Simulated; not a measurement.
# Simulated STM of Ta(100)-(2x1)-Ag, hollow site, part 2 of 3

What would an STM show on Ta(100)-(2x1)-Ag, hollow site at several biases?

Plane-wave DFT, LDA, built-in PAW (the session's first sound run).

So far, work function, upper face (eV): step 2 (relaxing the slab) 4.53.

### 3. Band densities for the images

This step: plane-wave DFT, LDA, built-in PAW; Tersoff-Hamann images.

In the Tersoff-Hamann model the current follows the density of the states between the Fermi level and the bias, at the tip's place. That density is a faint tail, so the mesh is dense, empty bands are added and converged tightly, and narrow windows give the spectrum.

The input, input.yaml:

```yaml
crystal:
  lattice:
    - [6.62, 0.0, 0.0]
    - [0.0, 3.31, 0.0]
    - [0.0, 0.0, 25.8203067968]
  atoms:
    - { symbol: Ta, position: [0.0, 0.0, 0.3291982573] }
    - { symbol: Ta, position: [0.5, 0.0, 0.3291982573] }
    - { symbol: Ta, position: [0.25, 0.5, 0.3932950944] }
    - { symbol: Ta, position: [0.75, 0.5, 0.3932950944] }
    - { symbol: Ta, position: [0.0017344791, 0.0, 0.4544495232] }
    - { symbol: Ta, position: [0.4982655209, 0.0, 0.4544495232] }
    - { symbol: Ta, position: [0.25, 0.5, 0.5184094737] }
    - { symbol: Ta, position: [0.75, 0.5, 0.5171858872] }
    - { symbol: Ta, position: [-0.0066433916, 0.0, 0.5721422603] }
    - { symbol: Ta, position: [0.5066433916, 0.0, 0.5721422603] }
    - { symbol: Ag, position: [0.25, 0.5, 0.6341143446] }
kpoints:
  mp_grid: { grid: [10, 18, 1] }
hamiltonian:
  xc: lda
scf:
  occupations: { method: fermi_dirac, width: 0.05 }
  convergence: { dr2_threshold: 1.0e-09 }
  n_extra_bands: 23
efield:
  axis: 3
  dipole_correction: true
  ramp_position: 0.97
  ramp_width: 0.06
output:
  band_densities:
    - { e_range: [-0.05, 0] }
    - { e_range: [-0.4, 0] }
    - { e_range: [-1.2, 0] }
    - { e_range: [0, 0.05] }
    - { e_range: [0, 0.4] }
    - { e_range: [0, 1.2] }
    - { e_range: [-2.0, -1.8] }
    - { e_range: [-1.8, -1.6] }
    - { e_range: [-1.6, -1.4] }
    - { e_range: [-1.4, -1.2] }
    - { e_range: [-1.2, -1.0] }
    - { e_range: [-1.0, -0.8] }
    - { e_range: [-0.8, -0.6] }
    - { e_range: [-0.6, -0.4] }
    - { e_range: [-0.4, -0.2] }
    - { e_range: [-0.2, 0.0] }
    - { e_range: [0.0, 0.2] }
    - { e_range: [0.2, 0.4] }
    - { e_range: [0.4, 0.6] }
    - { e_range: [0.6, 0.8] }
    - { e_range: [0.8, 1.0] }
    - { e_range: [1.0, 1.2] }
    - { e_range: [1.2, 1.4] }
    - { e_range: [1.4, 1.6] }
    - { e_range: [1.6, 1.8] }
    - { e_range: [1.8, 2.0] }
  band_residual_tolerance: 0.0001
  dos: { projected: true, e_range: [-5, 4] }
  write_potential: true
  write_density: true
  volumetric_format: npy
```

The run is started by

```console
$ dft run input.yaml --threads 4 --pin off --max-ram 6144MiB --backend cpu --events-out ev --progress --plain --runs-dir out
```

Numbers of over 12 decimals in the logs are rounded to 6 here.

What it wrote:

```text
[...]
Crystal: 11 atoms, lattice volume = 565.780 Å³
Basis set: ecut = 420 eV, 11107 PW (Γ)
Bands: 98, of which v1, the nominal top of the filled ones, is band 75 counted from 1 (74 counted from 0)
Symmetry: 4 space group operations
[...]
k-points: 60 of 180
[...]
SCF iter   1: F=—  HF=-104276.278520 eV  |F-HF|=—  |Δ(HF+E_count)|=         —  Δρ=8.21e-3  dr2=4.35e0  ethr=1.77e-3  p=-0.036 e·Å  D=-1.14e-2 V/Å  ΔV_dip=0.30 eV  dr2_dipole=1.73e-1  V_vac-E_F(+/−)=4.73/4.44 eV  ⟨swp⟩=9.3  Hψ=27982  notcnv=0  defer=252
[...]
SCF iter  11: F=-104276.066778 eV  HF=-104276.066778 eV  |F-HF|=4.37e-10  |Δ(HF+E_count)|=   2.37e-9  Δρ=2.22e-7  dr2=9.65e-10  ethr=1.00e-12  p=-0.036 e·Å  D=-1.16e-2 V/Å  ΔV_dip=0.30 eV  dr2_dipole=8.84e-14  V_vac-E_F(+/−)=4.52/4.22 eV  ⟨swp⟩=21.5  Hψ=26964  notcnv=0
SCF 1 converged in 11 iterations: F = -104276.066778 eV  dr2 = 9.65e-10
[...]
SCF converged after 11 iterations
Free energy (F): -104276.066778 eV
[...]
Internal energy: -104275.979105 eV  (E = F + TS)
E sigma→0 (E₀):  -104276.022942 eV
Entropy (-TS):   -0.087673 eV (-7.970 meV/atom)
Fermi energy:    3.705318 eV
Dipole field:    D = -0.011561 V/Å  (p = -0.036149 e·Å, saw-weighted, corrected)
Work function:   Φ+ = 4.5228 eV   Φ− = 4.2243 eV
[...]
--- Band table (eV; the first three rows and the last of 60) ---
  k-point 0: bands = [... 71 lower, 3.6661, 3.9968, 4.1537, 4.1568, 4.1571, 4.3419, 4.3450, 4.5990, ... 19 higher]
  k-point 1: bands = [... 71 lower, 3.6562, 3.7975, 4.1055, 4.1237, 4.1730, 4.2663, 4.2880, 4.5299, ... 19 higher]
  k-point 2: bands = [... 71 lower, 3.5444, 3.7041, 3.8363, 3.9951, 4.2226, 4.2759, 4.3483, 4.3951, ... 19 higher]
  k-point 59: bands = [... 71 lower, 3.1780, 3.1985, 3.5047, 3.5221, 3.8689, 3.9164, 4.1292, 4.3362, ... 19 higher]
--- Band densities, each state counted as filled ---
  window                                       electrons  max residual (eV)  cut levels
  e_range: [-0.05, 0]                           0.666667             5.3e-6           0
  e_range: [-0.4, 0]                            4.522222             5.3e-6           0
  e_range: [-1.2, 0]                           15.666667             5.3e-6           0
  e_range: [0, 0.05]                            0.400000             7.5e-6           0
  e_range: [0, 0.4]                             4.555556             4.7e-5           0
  e_range: [0, 1.2]                            14.588889             4.7e-5           0
  e_range: [-2, -1.8]                           1.700000             2.6e-6           0
  e_range: [-1.8, -1.6]                         2.566667             3.0e-6           0
  e_range: [-1.6, -1.4]                         3.700000             3.0e-6           0
  e_range: [-1.4, -1.2]                         3.344444             3.0e-6           0
  e_range: [-1.2, -1]                           3.155556             3.0e-6           0
  e_range: [-1, -0.8]                           2.666667             3.0e-6           0
  e_range: [-0.8, -0.6]                         2.800000             3.0e-6           0
  e_range: [-0.6, -0.4]                         2.522222             3.0e-6           0
  e_range: [-0.4, -0.2]                         2.211111             3.0e-6           0
  e_range: [-0.2, 0]                            2.311111             5.3e-6           0
  e_range: [0, 0.2]                             1.855556             3.7e-5           0
  e_range: [0.2, 0.4]                           2.700000             4.7e-5           0
  e_range: [0.4, 0.6]                           3.333333             4.7e-5           0
  e_range: [0.6, 0.8]                           2.655556             3.5e-5           0
  e_range: [0.8, 1]                             2.477778             3.3e-5           0
  e_range: [1, 1.2]                             1.566667             3.4e-5           0
  e_range: [1.2, 1.4]                           1.322222             3.2e-5           0
  e_range: [1.4, 1.6]                           1.600000             3.3e-5           0
  e_range: [1.6, 1.8]                           1.833333             3.3e-5           0
  e_range: [1.8, 2]                             1.844444             3.3e-5           0
```

Wall time 2.2 min (4 threads of Arm Neoverse V2, shared host); peak memory 3.7 GiB.

This step gave:

| Quantity | Value |
| --- | --- |
| energy at zero smearing | -104276.0229 eV |
| work function, upper face | 4.523 eV |
| work function, lower face | 4.224 eV |
| dipole along the normal | -0.03615 e·Å |
| decay constant at -0.05 V | 1.151 Å⁻¹ |
| decay constant at -0.4 V | 1.157 Å⁻¹ |
| decay constant at -1.2 V | 1.174 Å⁻¹ |
| decay constant at +0.05 V | 1.161 Å⁻¹ |
| decay constant at +0.4 V | 1.147 Å⁻¹ |
| decay constant at +1.2 V | 1.106 Å⁻¹ |
| step between the vacuum levels | 0.2985 eV |

Tip height over the top atom over a1 and a2. Constant current at the density 4.829e-07 e/Å^3, sample bias +0.05 V.

Ten even steps from '0' (3.82 Å) to '9' (4.76 Å):
```
67899999988754310001346
67899999988754310001346
67899999988754310001346
67899999988754310001346
67899999988754310001346
67899999988754310001346
67899999988754310001346
67899999988754310002346
67899999988764310002356
67899999988764310002356
67899999988764310002356
67899999988764310002356
67899999988764310002356
67899999988764310002356
67899999988764310002356
67899999988754310002346
67899999988754310001346
67899999988754310001346
67899999988754310001346
67899999988754310001346
67899999988754310001346
67899999988754310001346
67899999988754310001346
67899999988754310001346
```
Columns: a1 from 0 to 0.978; rows upwards: a2 from 0 to 0.958.

Tip height over the top atom over a1 and a2. Constant current at the density 1.342e-06 e/Å^3, sample bias -0.05 V.

Ten even steps from '_' (3.94 Å) to '@' (4.75 Å):
```
**##%%@@@@@@@@@@@@%%##**++==::..______..::==++
**##%%@@@@@@@@@@@@%%##**++==::..______..::==++
**##%%@@@@@@@@@@@@%%##**++==::..______..--==++
**##%%@@@@@@@@@@@@%%##**++==::..______..--==++
**##%%@@@@@@@@@@@@%%##**++==::..______..--==++
**##%%@@@@@@@@@@@@%%##**++==::..______..--==++
**##%%@@@@@@@@@@@@%%##**++==::..______..--==++
**##%%@@@@@@@@@@@@%%##**++==::..______..--==++
**##%%@@@@@@@@@@@@%%##**++==::..______..--==++
**##%%@@@@@@@@@@@@%%##**++==::..______..--==**
**##%%@@@@@@@@@@@@%%##**++==::..______..--==**
**##%%@@@@@@@@@@@@%%##**++==::..______..--==**
**##%%@@@@@@@@@@@@%%##**++==::..______..--==**
**##%%@@@@@@@@@@@@%%##**++==::..______..--==**
**##%%@@@@@@@@@@@@%%##**++==::..______..--==++
**##%%@@@@@@@@@@@@%%##**++==::..______..--==++
**##%%@@@@@@@@@@@@%%##**++==::..______..--==++
**##%%@@@@@@@@@@@@%%##**++==::..______..--==++
**##%%@@@@@@@@@@@@%%##**++==::..______..--==++
**##%%@@@@@@@@@@@@%%##**++==::..______..--==++
**##%%@@@@@@@@@@@@%%##**++==::..______..--==++
**##%%@@@@@@@@@@@@%%##**++==::..______..::==++
**##%%@@@@@@@@@@@@%%##**++==::..______..::==++
**##%%@@@@@@@@@@@@%%##**++==::..______..::==++
```
Columns: a1 from 0 to 0.978; rows upwards: a2 from 0 to 0.958.

Tip height over the top atom over a1 and a2. Constant current at the density 3.602e-06 e/Å^3, sample bias -0.4 V.

Ten even steps from '0' (3.99 Å) to '9' (4.74 Å):
```
67899999987653210001245
67899999987653210001245
67899999987653210001245
67899999987653210001245
67899999987654210001245
67899999987654210001245
67899999987654210001245
67899999987654210001345
67899999987654210001345
67899999987654210001345
67899999987654210001345
67899999987654210001345
67899999987654210001345
67899999987654210001345
67899999987654210001345
67899999987654210001345
67899999987654210001245
67899999987654210001245
67899999987654210001245
67899999987653210001245
67899999987653210001245
67899999987653210001245
67899999987653210001245
67899999987653210001245
```
Columns: a1 from 0 to 0.978; rows upwards: a2 from 0 to 0.958.

Tip height over the top atom over a1 and a2. Constant current at the density 6.956e-06 e/Å^3, sample bias -1.2 V.

Values in Å, 12 rows by 16 columns, each cell a mean:
```
4.49 4.58 4.66 4.70 4.71 4.68 4.63 4.53 4.43 4.29 4.18 4.10 4.09 4.16 4.28 4.40
4.49 4.58 4.66 4.70 4.71 4.68 4.63 4.54 4.43 4.30 4.18 4.10 4.09 4.16 4.28 4.40
4.50 4.59 4.66 4.70 4.71 4.69 4.64 4.54 4.44 4.30 4.18 4.10 4.09 4.16 4.29 4.40
4.50 4.59 4.67 4.71 4.72 4.69 4.64 4.54 4.44 4.30 4.19 4.10 4.10 4.16 4.29 4.41
4.50 4.59 4.67 4.71 4.72 4.69 4.64 4.55 4.45 4.30 4.19 4.11 4.10 4.17 4.29 4.41
4.50 4.60 4.67 4.71 4.72 4.70 4.64 4.55 4.45 4.31 4.19 4.11 4.10 4.17 4.29 4.41
4.50 4.60 4.67 4.71 4.72 4.70 4.64 4.55 4.45 4.31 4.19 4.11 4.10 4.17 4.29 4.41
4.50 4.59 4.67 4.71 4.72 4.69 4.64 4.55 4.44 4.30 4.19 4.10 4.10 4.17 4.29 4.41
4.50 4.59 4.67 4.71 4.71 4.69 4.64 4.54 4.44 4.30 4.19 4.10 4.09 4.16 4.29 4.41
4.49 4.59 4.66 4.70 4.71 4.69 4.63 4.54 4.44 4.30 4.18 4.10 4.09 4.16 4.28 4.40
4.49 4.58 4.66 4.70 4.71 4.68 4.63 4.54 4.43 4.29 4.18 4.10 4.09 4.16 4.28 4.40
4.49 4.58 4.66 4.70 4.71 4.68 4.63 4.53 4.43 4.29 4.18 4.10 4.09 4.16 4.28 4.40
```
Columns: a1 from 0 to 0.978; rows upwards: a2 from 0 to 0.958.

Density over a1 and a2. Constant height 4.5 Å over the top atom, sample bias -0.4 V.

Ten even steps from '_' (1.25 × 1e-6 e/Å³) to '@' (6.54 × 1e-6 e/Å³):
```
--++**##%%@@@@%%%%**++==::....__________..::--
--++**##%%@@@@%%%%**++==::....__________..::--
--++**##%%@@@@@@%%**++==::....__________..::--
--++**##%%@@@@@@%%##++==--....__________..::--
--++**%%%%@@@@@@%%##++==--....__________..::--
==++**%%@@@@@@@@%%##++==--....__________..::--
==++**%%@@@@@@@@%%##++==--....__________..::--
==++**%%@@@@@@@@%%##++==--....__________..::--
==++**%%@@@@@@@@%%##++==--::..__________..::--
==++**%%@@@@@@@@%%##++==--::..__________..::--
==++##%%@@@@@@@@%%##++==--::..__________..::--
==++##%%@@@@@@@@%%##++==--::..__________..::--
==++##%%@@@@@@@@%%##++==--::..__________..::--
==++**%%@@@@@@@@%%##++==--::..__________..::--
==++**%%@@@@@@@@%%##++==--::..__________..::--
==++**%%@@@@@@@@%%##++==--....__________..::--
==++**%%@@@@@@@@%%##++==--....__________..::--
==++**%%@@@@@@@@%%##++==--....__________..::--
--++**%%%%@@@@@@%%##++==--....__________..::--
--++**##%%@@@@@@%%##++==--....__________..::--
--++**##%%@@@@@@%%**++==::....__________..::--
--++**##%%@@@@%%%%**++==::....__________..::--
--++**##%%@@@@%%%%**++==::....__________..::--
--++**##%%@@@@%%%%**++==::....__________..::--
```
Columns: a1 from 0 to 0.978; rows upwards: a2 from 0 to 0.958.

The local density of states 4 A over the top atom by energy, zero at the Fermi level; values in e/(Å³ eV):

| energy (eV) | mean over the cell | over Ag (atom 11) | over Ta (atom 9) |
| --- | --- | --- | --- |
| -1.90 | 5.0e-7 | 1.2e-6 | 3.6e-7 |
| -1.70 | 5.1e-6 | 1.2e-5 | 4.1e-6 |
| -1.50 | 1.1e-5 | 2.4e-5 | 9.5e-6 |
| -1.30 | 6.8e-6 | 1.4e-5 | 5.7e-6 |
| -1.10 | 7.8e-6 | 1.6e-5 | 6.7e-6 |
| -0.90 | 1.8e-5 | 3.4e-5 | 1.6e-5 |
| -0.70 | 1.5e-5 | 2.6e-5 | 1.3e-5 |
| -0.50 | 1.5e-5 | 2.4e-5 | 1.5e-5 |
| -0.30 | 6.6e-6 | 1.1e-5 | 5.9e-6 |
| -0.10 | 5.1e-5 | 1.0e-4 | 4.5e-5 |
| -0.03 | 8.6e-5 | 1.7e-4 | 7.6e-5 |
| 0.03 | 3.1e-5 | 6.4e-5 | 2.8e-5 |
| 0.10 | 3.5e-5 | 6.5e-5 | 3.2e-5 |
| 0.30 | 3.5e-5 | 6.0e-5 | 3.2e-5 |
| 0.50 | 2.8e-5 | 3.4e-5 | 2.8e-5 |
| 0.70 | 1.7e-5 | 2.1e-5 | 1.8e-5 |
| 0.90 | 2.9e-5 | 4.5e-5 | 2.9e-5 |
| 1.10 | 3.4e-5 | 6.7e-5 | 3.1e-5 |
| 1.30 | 5.6e-5 | 1.1e-4 | 5.6e-5 |
| 1.50 | 3.4e-5 | 5.0e-5 | 3.4e-5 |
| 1.70 | 5.8e-5 | 9.3e-5 | 5.7e-5 |
| 1.90 | 3.2e-5 | 5.6e-5 | 3.2e-5 |

States from 0 to 0.4 eV. The planar mean of the window's density by height over the top atom:

```
height over the top atom (Å)  planar mean of the window's density (e/Å³)
                        1.50                                     0.00294
                        1.75                                     0.00186
                        2.00                                     0.00114
                        2.25                                      6.8e-4
                        2.50                                      4.0e-4
                        2.75                                      2.3e-4
                        3.00                                      1.4e-4
                        3.25                                      7.7e-5
                        3.50                                      4.4e-5
                        3.75                                      2.5e-5
                        4.00                                      1.4e-5
                        4.25                                      7.9e-6
                        4.50                                      4.4e-6
                        4.75                                      2.5e-6
                        5.00                                      1.4e-6
                        5.25                                      7.7e-7
                        5.50                                      4.3e-7
                        5.75                                      2.4e-7
                        6.00                                      1.4e-7
                        6.25                                      7.6e-8
                        6.50                                      4.2e-8
                        6.75                                      2.4e-8
                        7.00                                      1.3e-8
                        7.25                                      7.3e-9
```

Projected DOS per atom over height of the atomic layer and energy from the Fermi level. Layers: Ta2 Ta2 Ta2 Ta2 Ta2 Ag from below.

Ten even steps from '0' (0.1 states/eV) to '9' (9.2 states/eV), each cell a mean:
```
011110
000000
000000
100000
100000
100010
100010
200020
200010
100010
111110
111110
111110
111110
000000
000000
010000
111000
000000
000000
000001
000009
```
Columns: height of the atomic layer (Å) from 8.5 to 16.4 (not evenly spaced); rows upwards: energy from the Fermi level (eV) from -4.97 to 3.71.

Band density in the ca plane at fractional y = 0.500, with atoms of Ta and Ag within 0.2 Å of it.

Values in units of 1e-2 Å⁻³, 10 rows by 16 columns, each cell a mean:
```
0.2 0.2 0.1 0.1 0.2 0.1 0.2 0.2 0.1 0.1 0.0 0.0 0.0 0.0 0.0 0.0
0.1 0.2 0.4 0.4 0.2 0.5 0.5 0.2 0.1 0.0 0.0 0.0 0.0 0.0 0.0 0.0
0.0 0.1 0.4 0.3 0.1 0.4 0.4 0.1 0.1 0.0 0.0 0.0 0.0 0.0 0.0 0.0
0.1 0.2 0.3 0.3 0.2 0.4 0.4 0.2 0.1 0.1 0.0 0.0 0.0 0.0 0.0 0.0
0.2 0.1 0.1 0.1 0.1 0.1 0.2 0.2 0.1 0.1 0.0 0.0 0.0 0.0 0.0 0.0
0.2 0.2 0.1 0.1 0.1 0.1 0.2 0.3 0.1 0.2 0.1 0.0 0.0 0.0 0.0 0.0
0.1 0.2 0.4 0.4 0.2 0.5 0.5 0.3 0.3 0.4 0.3 0.0 0.0 0.0 0.0 0.0
0.1 0.1 0.4 0.4 0.2 0.5 0.5 0.2 1.0 0.9 0.4 0.0 0.0 0.0 0.0 0.0
0.1 0.2 0.3 0.3 0.2 0.4 0.4 0.3 0.1 0.3 0.2 0.0 0.0 0.0 0.0 0.0
0.2 0.1 0.1 0.1 0.1 0.1 0.2 0.3 0.2 0.2 0.1 0.0 0.0 0.0 0.0 0.0
```
Columns run along c (16.0 Å, from fractional 0.29 to 0.91 of the cell), rows up along a (6.6 Å). Atoms in or near the plane, at fractional coordinates: Ta at (0.39, 0.25), Ta at (0.39, 0.75), Ta at (0.52, 0.25), Ta at (0.52, 0.75), Ag at (0.63, 0.25).

Band density in the ca plane at fractional y = 0.500, with atoms of Ta and Ag within 0.2 Å of it.

Ten steps, logarithmic in the rise over the least value, from '0' (0.000 Å⁻³) to '9' (0.076 Å⁻³), each cell a mean:
```
55566554566665555566665544322110000000000000
55566665666666665677765543221100000000000000
44566887877667887887665443211000000000000000
44456788876666788876655433211000000000000000
44455788876665788865655433211000000000000000
44556888887666887887665433211000000000000000
45566776776666776777765443221000000000000000
55566654566666655667665543321100000000000000
55555544556655544566665544332110000000000000
55555544566655544566665444443211000000000000
55566664676666665677654345554321000000000000
44566887886666887887653666665421000000000000
44456788876556888876535998775431000000000000
44455788875555788876536998776431000000000000
44556888886656898887644787765421000000000000
45566775776666776787653455664321000000000000
55566654566655554667665445544211000000000000
55555544556555544566665544433210000000000000
```
Columns run along c (16.0 Å, from fractional 0.29 to 0.91 of the cell), rows up along a (6.6 Å). Atoms in or near the plane, at fractional coordinates: Ta at (0.39, 0.25), Ta at (0.39, 0.75), Ta at (0.52, 0.25), Ta at (0.52, 0.75), Ag at (0.63, 0.25).

Band density in the ca plane at fractional y = 0.500, with atoms of Ta and Ag within 0.2 Å of it.

Ten steps, logarithmic in the rise over the least value, from '0' (0.00 Å⁻³) to '9' (0.19 Å⁻³), each cell a mean:
```
56677666777766666677765444322100000000000000
56677766787777776787765543321100000000000000
56677898887777888987765443211000000000000000
55667899987667899987665443211000000000000000
55667898887666898976665443211000000000000000
55667898987767898987665443211000000000000000
56677777887777876887765543221000000000000000
56677666777767766777765543321100000000000000
66677666777666666677665444332110000000000000
66677666777666666677654444443210000000000000
56677766787777776777654345554311000000000000
56677898887777888987643566665321000000000000
56667899987667899986535898775421000000000000
56667898986667888986536999875421000000000000
56677898987677898987644787765321000000000000
56677777787777877887653455654321000000000000
56677666777767766777654444443210000000000000
66677666777666666677655444432210000000000000
```
Columns run along c (16.0 Å, from fractional 0.29 to 0.91 of the cell), rows up along a (6.6 Å). Atoms in or near the plane, at fractional coordinates: Ta at (0.39, 0.25), Ta at (0.39, 0.75), Ta at (0.52, 0.25), Ta at (0.52, 0.75), Ag at (0.63, 0.25).

By hand: a state at energy E under a flat barrier decays with κ = 0.512 √(barrier in eV) Å⁻¹. For the window at +0.05 V the mean barrier is 4.52 − (+0.03) = 4.50 eV, so κ = 1.09 Å⁻¹ for states at the zone centre; the fit gives 1.16 Å⁻¹. It is larger, as for states with momentum along the surface, which decay faster.

Over the biases and setpoints the corrugation runs from 0.52 to 1.6 Å.

(Part 2 of 3 ends here.)

[Logs are printed without paths, hosts, clocks, repeated set-up lines and the standing remarks that a program may print on its own settings, such as how far it seeks lower states.]

[Hosts, paths, dates, database ids (printed as entryN), source tags and the programs' standing remarks are cut or masked in the printed files.]
